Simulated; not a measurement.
**Na on Cu(111): change of the work function**

How does one ordered layer of Na (fcc site) change the work function of Cu(111), and what dipole does each adsorbate carry?

Program: an electronic-structure code. Level of theory: plane-wave DFT, RPBE, built-in PAW, in the first sound run; inputs show where later runs differ. Results are calculated unless marked as measured.

Report form: the programs' logs are mostly left out.

**1. Starting point**

The cell holds 4 atoms: 4 Cu. Cell: a = 2.553 Å, b = 2.553 Å, c = 24.253 Å, α = 90.0°, β = 90.0°, γ = 60.0°. Vacuum lies along c.

As a file:

```cif
data_structure
_symmetry_space_group_name_H-M 'P 1'
_symmetry_Int_Tables_number 1
_cell_length_a 2.5527
_cell_length_b 2.5527
_cell_length_c 24.2527
_cell_angle_alpha 90.000
_cell_angle_beta 90.000
_cell_angle_gamma 60.000
_cell_volume 136.86
loop_
_atom_site_label
_atom_site_type_symbol
_atom_site_fract_x
_atom_site_fract_y
_atom_site_fract_z
_atom_site_occupancy
Cu1 Cu 0.00000 0.00000 0.37109 1
Cu2 Cu 0.33333 0.33333 0.45703 1
Cu3 Cu 0.66667 0.66667 0.54297 1
Cu4 Cu 0.00000 0.00000 0.62891 1
```

**2. The clean slab**

The bare slab comes first, as the zero from which every change is counted. The two lowest layers are held at bulk places and the upper ones relax. The dipole correction removes the false field that a one-sided slab makes across the periodic vacuum, so each face gets a flat vacuum level of its own.

The input, input.yaml:

```yaml
crystal:
  lattice:
    - [2.5526554801, 0.0, 0.0]
    - [1.27632774, 2.2106644929, 0.0]
    - [0.0, 0.0, 24.2527034153]
  atoms:
    - { symbol: Cu, position: [0.0, 0.0, 0.3710926508] }
    - { symbol: Cu, position: [0.3333333333, 0.3333333333, 0.4570308836] }
    - { symbol: Cu, position: [0.6666666667, 0.6666666667, 0.5429691164] }
    - { symbol: Cu, position: [0.0, 0.0, 0.6289073492] }
kpoints:
  mp_grid: { grid: [13, 13, 1] }
hamiltonian:
  xc: rpbe
scf:
  occupations: { method: fermi_dirac, width: 0.1 }
  convergence: { dr2_threshold: 1.0e-08 }
efield:
  axis: 3
  dipole_correction: true
  ramp_position: 0.97
  ramp_width: 0.06
relax:
  f_tol: 0.02
  max_steps: 60
  constraints: [{ sites: [0, 1] }]
output:
  write_potential: true
  write_density: true
  volumetric_format: npy
```

Run with:

```bash
> dft run input.yaml --threads 4 --pin off --max-ram 6144MiB --backend cpu --events-out ev --progress --plain --runs-dir out
```

Run time: 9.5 s. Hardware: 4 threads of Arm Neoverse V2, shared host; peak memory 0.53 GiB.

Step by step:

| step | energy less that of the first step (eV) | largest force component (eV/Å) |
| --- | --- | --- |
| 1 | 0.0000 | 0.1722 |
| 2 | -0.0061 | 0.1005 |
| 3 | -0.0092 | 0.0053 |

Forces are held to the 6 operations that the run works with; a distortion that breaks them can't arise in this run.

The atoms that moved most (Å):

| atom | dx | dy | dz | length |
| --- | --- | --- | --- | --- |
| Cu4 | 0.000 | 0.000 | 0.093 | 0.093 |
| Cu3 | 0.000 | 0.000 | 0.051 | 0.051 |

The relaxed structure:

```xyz
4
Lattice="2.5527 0.0000 0.0000 1.2763 2.2107 0.0000 0.0000 0.0000 24.2527" Properties=species:S:1:pos:R:3
Cu    0.0000    0.0000    9.0000
Cu    1.2763    0.7369   11.0842
Cu    2.5527    1.4738   13.2191
Cu    0.0000    0.0000   15.3460
```

Numbers from this step:

```yaml
energy_at_zero_smearing: -26520.6422 eV
work_function_upper_face: 4.669 eV
work_function_lower_face: 4.649 eV
dipole_along_the_normal: -6.40e-4 e·Å
step_between_the_vacuum_levels: 0.02053 eV
```

Running mean over 2.084 Å of the planar mean; the ramp of the sawtooth is left out. Table of electron's electrostatic potential energy less the Fermi level by z:

| z (Å) | electron's electrostatic potential energy less the Fermi level (eV) |
| --- | --- |
| 3.0 | 4.65 |
| 3.5 | 4.65 |
| 4.0 | 4.65 |
| 4.5 | 4.65 |
| 5.0 | 4.64 |
| 5.5 | 4.63 |
| 6.0 | 4.59 |
| 6.5 | 4.46 |
| 7.0 | 3.97 |
| 7.5 | 1.89 |
| 8.0 | -2.82 |
| 8.5 | -7.15 |
| 9.0 | -8.56 |
| 9.5 | -8.76 |
| 10.0 | -8.82 |
| 10.5 | -8.88 |
| 11.0 | -8.89 |
| 11.5 | -8.72 |
| 12.0 | -8.43 |
| 12.5 | -8.50 |
| 13.0 | -8.80 |
| 13.5 | -8.78 |
| 14.0 | -8.47 |
| 14.5 | -8.39 |
| 15.0 | -8.57 |
| 15.5 | -8.33 |
| 16.0 | -6.05 |
| 16.5 | -1.20 |
| 17.0 | 2.89 |
| 17.5 | 4.21 |
| 18.0 | 4.54 |
| 18.5 | 4.63 |
| 19.0 | 4.66 |
| 19.5 | 4.67 |
| 20.0 | 4.67 |
| 20.5 | 4.67 |
| 21.0 | 4.67 |

The relaxation took 3 steps and lowered the energy by 0.0092 eV; the largest force on the free atoms ends at 0.0053 eV/Å.

The work function of the upper face is 4.67 eV.

**3. The covered slab**

System of this step: Na/Cu(111). The cell holds 17 atoms: 16 Cu and 1 Na. Cell: a = 5.105 Å, b = 5.105 Å, c = 27.106 Å, α = 90.0°, β = 90.0°, γ = 60.0°. Vacuum lies along c.

The clean slab as it ended is repeated in the plane and the adsorbate is set on one face; the cell's size fixes the coverage, and the k-mesh shrinks with it to keep the sampling density about even. Adsorbate and upper layers relax, since the dipole depends on the height.

The input, input.yaml:

```yaml
crystal:
  lattice:
    - [5.1053109602, 1.0e-10, 0.0]
    - [2.5526554801, 4.4213289858, 0.0]
    - [0.0, 0.0, 27.1061454206]
  atoms:
    - { symbol: Cu, position: [0.0, 0.0, 0.3320280276] }
    - { symbol: Cu, position: [0.1666666667, 0.1666666667, 0.4089196121] }
    - { symbol: Cu, position: [0.3333333333, 0.3333333333, 0.4876774621] }
    - { symbol: Cu, position: [0.0, 0.0, 0.5661431982] }
    - { symbol: Cu, position: [0.0, 0.5, 0.3320280276] }
    - { symbol: Cu, position: [0.1666666667, 0.6666666667, 0.4089196121] }
    - { symbol: Cu, position: [0.3333333333, 0.8333333333, 0.4876774621] }
    - { symbol: Cu, position: [0.0, 0.5, 0.5661431982] }
    - { symbol: Cu, position: [0.5, 0.0, 0.3320280276] }
    - { symbol: Cu, position: [0.6666666667, 0.1666666667, 0.4089196121] }
    - { symbol: Cu, position: [0.8333333333, 0.3333333333, 0.4876774621] }
    - { symbol: Cu, position: [0.5, 0.0, 0.5661431982] }
    - { symbol: Cu, position: [0.5, 0.5, 0.3320280276] }
    - { symbol: Cu, position: [0.6666666667, 0.6666666667, 0.4089196121] }
    - { symbol: Cu, position: [0.8333333333, 0.8333333333, 0.4876774621] }
    - { symbol: Cu, position: [0.5, 0.5, 0.5661431982] }
    - { symbol: Na, position: [0.1666666667, 0.1666666667, 0.6679719724] }
kpoints:
  mp_grid: { grid: [7, 7, 1] }
hamiltonian:
  xc: rpbe
scf:
  occupations: { method: fermi_dirac, width: 0.1 }
  convergence: { dr2_threshold: 1.0e-08 }
efield:
  axis: 3
  dipole_correction: true
  ramp_position: 0.97
  ramp_width: 0.06
relax:
  f_tol: 0.02
  max_steps: 60
  constraints: [{ sites: [0, 1, 4, 5, 8, 9, 12, 13] }]
output:
  bader: true
  dos: { projected: true, e_range: [-8, 4] }
  write_potential: true
  write_density: true
  volumetric_format: npy
  elf: true
```

The job ended after 2.8 min (4 threads; peak memory 2.9 GiB).

Step by step:

| step | energy less that of the first step (eV) | largest force component (eV/Å) |
| --- | --- | --- |
| 1 | 0.0000 | 0.4168 |
| 2 | -0.0322 | 0.3423 |
| 3 | -0.0771 | 0.0487 |
| 4 | -0.0788 | 0.0194 |

Forces are held to the 6 operations that the run works with; a distortion that breaks them can't arise in this run.

The atoms that moved most (Å):

| atom | dx | dy | dz | length |
| --- | --- | --- | --- | --- |
| Na17 | 0.000 | 0.000 | -0.307 | 0.307 |
| Cu16 | 0.000 | 0.000 | 0.083 | 0.083 |
| Cu15 | 0.000 | 0.000 | -0.026 | 0.026 |
| Cu4 | -0.008 | -0.005 | -0.022 | 0.024 |
| Cu12 | 0.008 | -0.005 | -0.022 | 0.024 |
| Cu8 | 0.000 | 0.010 | -0.022 | 0.024 |
| Cu11 | -0.005 | 0.003 | -0.008 | 0.009 |
| Cu7 | 0.000 | -0.006 | -0.008 | 0.009 |

Numbers from this step:

| Property | Result |
| --- | --- |
| energy at zero smearing | -107572.2599 eV |
| work function, upper face | 1.883 eV |
| work function, lower face | 4.652 eV |
| dipole along the normal | 0.3454 e·Å |
| step between the vacuum levels | -2.769 eV |

Running mean over 2.084 Å of the planar mean; the ramp of the sawtooth is left out. The electron's electrostatic potential energy less the Fermi level by z:

| z (Å) | electron's electrostatic potential energy less the Fermi level (eV) |
| --- | --- |
| 3.5 | 4.65 |
| 4.0 | 4.65 |
| 4.5 | 4.65 |
| 5.0 | 4.65 |
| 5.5 | 4.64 |
| 6.0 | 4.59 |
| 6.5 | 4.46 |
| 7.0 | 3.96 |
| 7.5 | 1.89 |
| 8.0 | -2.85 |
| 8.5 | -7.18 |
| 9.0 | -8.60 |
| 9.5 | -8.80 |
| 10.0 | -8.84 |
| 10.5 | -8.87 |
| 11.0 | -8.87 |
| 11.5 | -8.72 |
| 12.0 | -8.50 |
| 12.5 | -8.56 |
| 13.0 | -8.79 |
| 13.5 | -8.73 |
| 14.0 | -8.36 |
| 14.5 | -8.29 |
| 15.0 | -8.58 |
| 15.5 | -8.45 |
| 16.0 | -6.48 |
| 16.5 | -2.49 |
| 17.0 | 0.0786 |
| 17.5 | 0.289 |
| 18.0 | -0.0266 |
| 18.5 | 0.00803 |
| 19.0 | 0.784 |
| 19.5 | 1.39 |
| 20.0 | 1.63 |
| 20.5 | 1.75 |
| 21.0 | 1.82 |
| 21.5 | 1.85 |
| 22.0 | 1.87 |
| 22.5 | 1.87 |
| 23.0 | 1.88 |
| 23.5 | 1.88 |
| 24.0 | 1.88 |

The density of states has structure finer than the step of the table below, so its rows give means over 0.5 eV, whole bins alone (the curve runs from -8 to 1.98 eV). Peaks (eV: height): -2.71: 107, -2.65: 91.6, -2.35: 131, -1.95: 97.7, -1.74: 91.1, -1.59: 94.4, -1.50: 94.1.

Table of density of states by energy, zero at the Fermi level; means over each step:

| energy (eV) | density of states (states/eV a cell) |
| --- | --- |
| -7.5 | 1.77 |
| -7.0 | 1.95 |
| -6.5 | 2.01 |
| -6.0 | 3.66 |
| -5.5 | 3.02 |
| -5.0 | 8.48 |
| -4.5 | 17.3 |
| -4.0 | 30.9 |
| -3.5 | 34.8 |
| -3.0 | 56.0 |
| -2.5 | 63.5 |
| -2.0 | 65.4 |
| -1.5 | 51.6 |
| -1.0 | 5.39 |
| -0.5 | 7.19 |
| 0.0 | 4.51 |
| 0.5 | 7.52 |
| 1.0 | 4.76 |
| 1.5 | 6.20 |

Projected DOS per atom over height of the atomic layer and energy from the Fermi level. Layers: Cu4 Cu4 Cu4 Cu4 Na from below.

Ten even steps from '0' (0.00 states/eV) to '9' (5.00 states/eV), each cell a mean:
```
00000
00000
00001
00001
00001
00000
00000
55440
97790
65560
97790
45650
34430
24420
12210
01100
00000
00000
00000
00000
00000
00000
```
Columns: height of the atomic layer (Å) from 9 to 17.8 (not evenly spaced); rows upwards: energy from the Fermi level (eV) from -7.96 to 1.95.

ELF in the ca plane at fractional y = 0.167, with atoms of Cu and Na within 0.2 Å of it. It is the smooth field of the valence electrons, not physical close to the nuclei.

Values, 8 rows by 16 columns, each cell a mean:
```
0.18 0.20 0.20 0.22 0.18 0.19 0.18 0.19 0.18 0.04 0.08 0.20 0.08 0.02 0.00 0.00
0.19 0.20 0.25 0.20 0.19 0.20 0.18 0.21 0.25 0.17 0.18 0.14 0.05 0.01 0.00 0.00
0.28 0.22 0.61 0.23 0.27 0.24 0.25 0.29 0.24 0.19 0.18 0.10 0.04 0.01 0.00 0.00
0.19 0.20 0.26 0.20 0.19 0.20 0.19 0.21 0.25 0.17 0.19 0.13 0.05 0.01 0.00 0.00
0.18 0.20 0.20 0.22 0.18 0.19 0.18 0.19 0.18 0.04 0.08 0.20 0.08 0.02 0.00 0.00
0.19 0.20 0.25 0.20 0.19 0.20 0.19 0.23 0.16 0.43 0.06 0.20 0.12 0.02 0.00 0.00
0.28 0.22 0.61 0.23 0.27 0.24 0.25 0.32 0.27 0.46 0.15 0.19 0.14 0.03 0.00 0.00
0.19 0.20 0.26 0.20 0.19 0.20 0.19 0.23 0.16 0.45 0.06 0.20 0.12 0.02 0.00 0.00
```
Columns run along c (16.0 Å, from fractional 0.32 to 0.91 of the cell), rows up along a (5.1 Å). Atoms in or near the plane, at fractional coordinates: Cu at (0.41, 0.17), Cu at (0.41, 0.67), Na at (0.66, 0.17).

Electrostatic potential energy in the ca plane at fractional y = 0.167, with atoms of Cu and Na within 0.2 Å of it. With pseudopotentials it is smooth inside the atoms' cores, unlike the true potential.

Ten even steps from '0' (-43 eV) to '9' (6 eV), each cell a mean:
```
54689988999755799755799999999999999999999999
65689988999755799755899999999999999999999999
87899743589877899878999999999999999999999999
99998300169999999999999999999999999999999999
99998200059999999999999999999999999999999999
98998400279999999999999999999999999999999999
77799754689877899877899999999999999999999999
54689988999755799755799999999999999999999999
65689988999755799755899998899999999999999999
87899743589877899888999875688999999999999999
99998300169999999999999830168999999999999999
99998200059999999999999710058999999999999999
98998400279999999999999840168999999999999999
77799754689877899877899987789999999999999999
```
Columns run along c (16.0 Å, from fractional 0.32 to 0.91 of the cell; values clipped at the 3rd and 97th percentile), rows up along a (5.1 Å). Atoms in or near the plane, at fractional coordinates: Cu at (0.41, 0.17), Cu at (0.41, 0.67), Na at (0.66, 0.17).

Valence density in the ca plane at fractional y = 0.167, with atoms of Cu and Na within 0.2 Å of it. It is the smooth field of the valence electrons, not physical close to the nuclei.

Ten steps, logarithmic in the rise over the least value, from '0' (0 e/Å³) to '9' (44 e/Å³), each cell a mean:
```
23210011000122111122100000000000000000000000
22210011100122111122100000000000000000000000
11111134210111100111100000000000000000000000
01001378520011000000000000000000000000000000
00001499721000000000000000000000000000000000
01101377510011000011000000000000000000000000
11110123210111100111100000000000000000000000
23210011000122111122100000000000000000000000
22210011100122111122100000000000000000000000
11111134210111100111100013200000000000000000
01001378520010000000000146620000000000000000
00001499720000000000000157730000000000000000
01101377510011000011000046520000000000000000
11110123210111100111100011100000000000000000
```
Columns run along c (16.0 Å, from fractional 0.32 to 0.91 of the cell), rows up along a (5.1 Å). Atoms in or near the plane, at fractional coordinates: Cu at (0.41, 0.17), Cu at (0.41, 0.67), Na at (0.66, 0.17).

The relaxation took 4 steps and lowered the energy by 0.079 eV; the largest force on the free atoms ends at 0.019 eV/Å.

By hand: a sheet of dipoles makes a step −p/(ε₀A) in the electron's potential. With e/ε₀ = 180.95 V·Å, p = 0.3454 e·Å and A = 22.57 Å², that is −180.95 × (0.3454) / 22.57 = -2.769 eV, and the two vacuum levels of the run differ by -2.769 eV.

The covered face has 1.88 eV, -2.79 eV against the clean one; the bare back face has moved by +0.00 eV, a measure of how thin the slab is.

**4. Work function against coverage**

This step: plane-wave DFT, RPBE, built-in PAW; work function against coverage.

The runs are now put side by side.

Numbers from this step:

* work function of the clean face: 4.669 eV
* largest change of the work function: -2.786 eV

The work function of the covered face by coverage:

| coverage (adsorbates/nm²) | work function of the covered face (eV) |
| --- | --- |
| 0.00 | 4.67 |
| 4.43 | 1.88 |

The dipole per adsorbate comes from the change of the cell's dipole. Coverage, by row:

| coverage (1/nm²) | coverage (ML) | work function (eV) | change (eV) | dipole per adsorbate, positive end outwards (debye) | mean height of the added atoms over the highest substrate atom (Å) |
| --- | --- | --- | --- | --- | --- |
| 4.43 | 0.25 | 1.883 | -2.786 | 1.671 | 2.371 |

**5. The 0.25 ML cell at another level of theory, cutoff 420 eV, functional revpbe**

This step: plane-wave DFT, revPBE, built-in PAW.

The geometry is kept and the functional is revPBE.

The input, input.yaml:

```yaml
crystal:
  lattice:
    - [5.1053109602, 0.0, 0.0]
    - [2.5526554801, 4.4213289858, 0.0]
    - [0.0, 0.0, 27.1061454206]
  atoms:
    - { symbol: Cu, position: [0.0, 0.0, 0.3320280276] }
    - { symbol: Cu, position: [0.1666666667, 0.1666666667, 0.4089196121] }
    - { symbol: Cu, position: [0.3339826032, 0.3339826032, 0.4873983197] }
    - { symbol: Cu, position: [-0.0011007055, -0.0011007055, 0.5653218469] }
    - { symbol: Cu, position: [0.0, 0.5, 0.3320280276] }
    - { symbol: Cu, position: [0.1666666667, 0.6666666667, 0.4089196121] }
    - { symbol: Cu, position: [0.3339826032, 0.8320347935, 0.4873983197] }
    - { symbol: Cu, position: [-0.0011007055, 0.502201411, 0.5653218469] }
    - { symbol: Cu, position: [0.5, 0.0, 0.3320280276] }
    - { symbol: Cu, position: [0.6666666667, 0.1666666667, 0.4089196121] }
    - { symbol: Cu, position: [0.8320347935, 0.3339826032, 0.4873983197] }
    - { symbol: Cu, position: [0.502201411, -0.0011007055, 0.5653218469] }
    - { symbol: Cu, position: [0.5, 0.5, 0.3320280276] }
    - { symbol: Cu, position: [0.6666666667, 0.6666666667, 0.4089196121] }
    - { symbol: Cu, position: [0.8333333333, 0.8333333333, 0.4867232038] }
    - { symbol: Cu, position: [0.5, 0.5, 0.5691991494] }
    - { symbol: Na, position: [0.1666666667, 0.1666666667, 0.6566526195] }
kpoints:
  mp_grid: { grid: [7, 7, 1] }
hamiltonian:
  xc: revpbe
scf:
  occupations: { method: fermi_dirac, width: 0.1 }
  convergence: { dr2_threshold: 1.0e-08 }
efield:
  axis: 3
  dipole_correction: true
  ramp_position: 0.97
  ramp_width: 0.06
output:
  write_potential: true
  write_density: true
  volumetric_format: npy
```

It took 47 s on 4 threads; peak memory 2.7 GiB.

This step gave:

```yaml
energy_at_zero_smearing: -107547.5763 eV
work_function_upper_face: 1.858 eV
work_function_lower_face: 4.674 eV
dipole_along_the_normal: 0.3513 e·Å
step_between_the_vacuum_levels: -2.817 eV
```

The work function comes to 1.86 eV, -0.03 eV from the first level.

**6. The 0.25 ML cell at another level of theory, cutoff 1440 eV, functional PBE**

This step: plane-wave DFT, PBE, JTH PAW.

The geometry is kept and the functional is PBE; other changes against the main runs: JTH PAW files and cutoff 420 → 1440.

input.yaml: that of step 5 with these lines changed.

```diff
@@ -26,3 +26,4 @@
 hamiltonian:
-  xc: revpbe
+  xc: pbe
+  pseudopotentials: { kind: paw, source: jth }
 scf:
```

It took 4.1 min on 4 threads; peak memory 5.3 GiB.

This step gave:

```
energy at zero smearing        : -107474.5519 eV
work function, upper face      : 1.940 eV
work function, lower face      : 4.825 eV
dipole along the normal        : 0.3599 e·Å
step between the vacuum levels : -2.885 eV
```

The work function comes to 1.94 eV, +0.06 eV from the first level.

(Part 1 of 2 ends here.)

[Logs are printed without paths, hosts, clocks, repeated set-up lines and the standing remarks that a program may print on its own settings, such as how far it seeks lower states.]

[Hosts, paths, dates, database ids (printed as entryN), source tags and the programs' standing remarks are cut or masked in the printed files.]

[Maps of the electrostatic potential energy from the program leave out the sawtooth potential of an applied field or a dipole correction, so their vacuum need not be flat; planar profiles and work functions include it.]
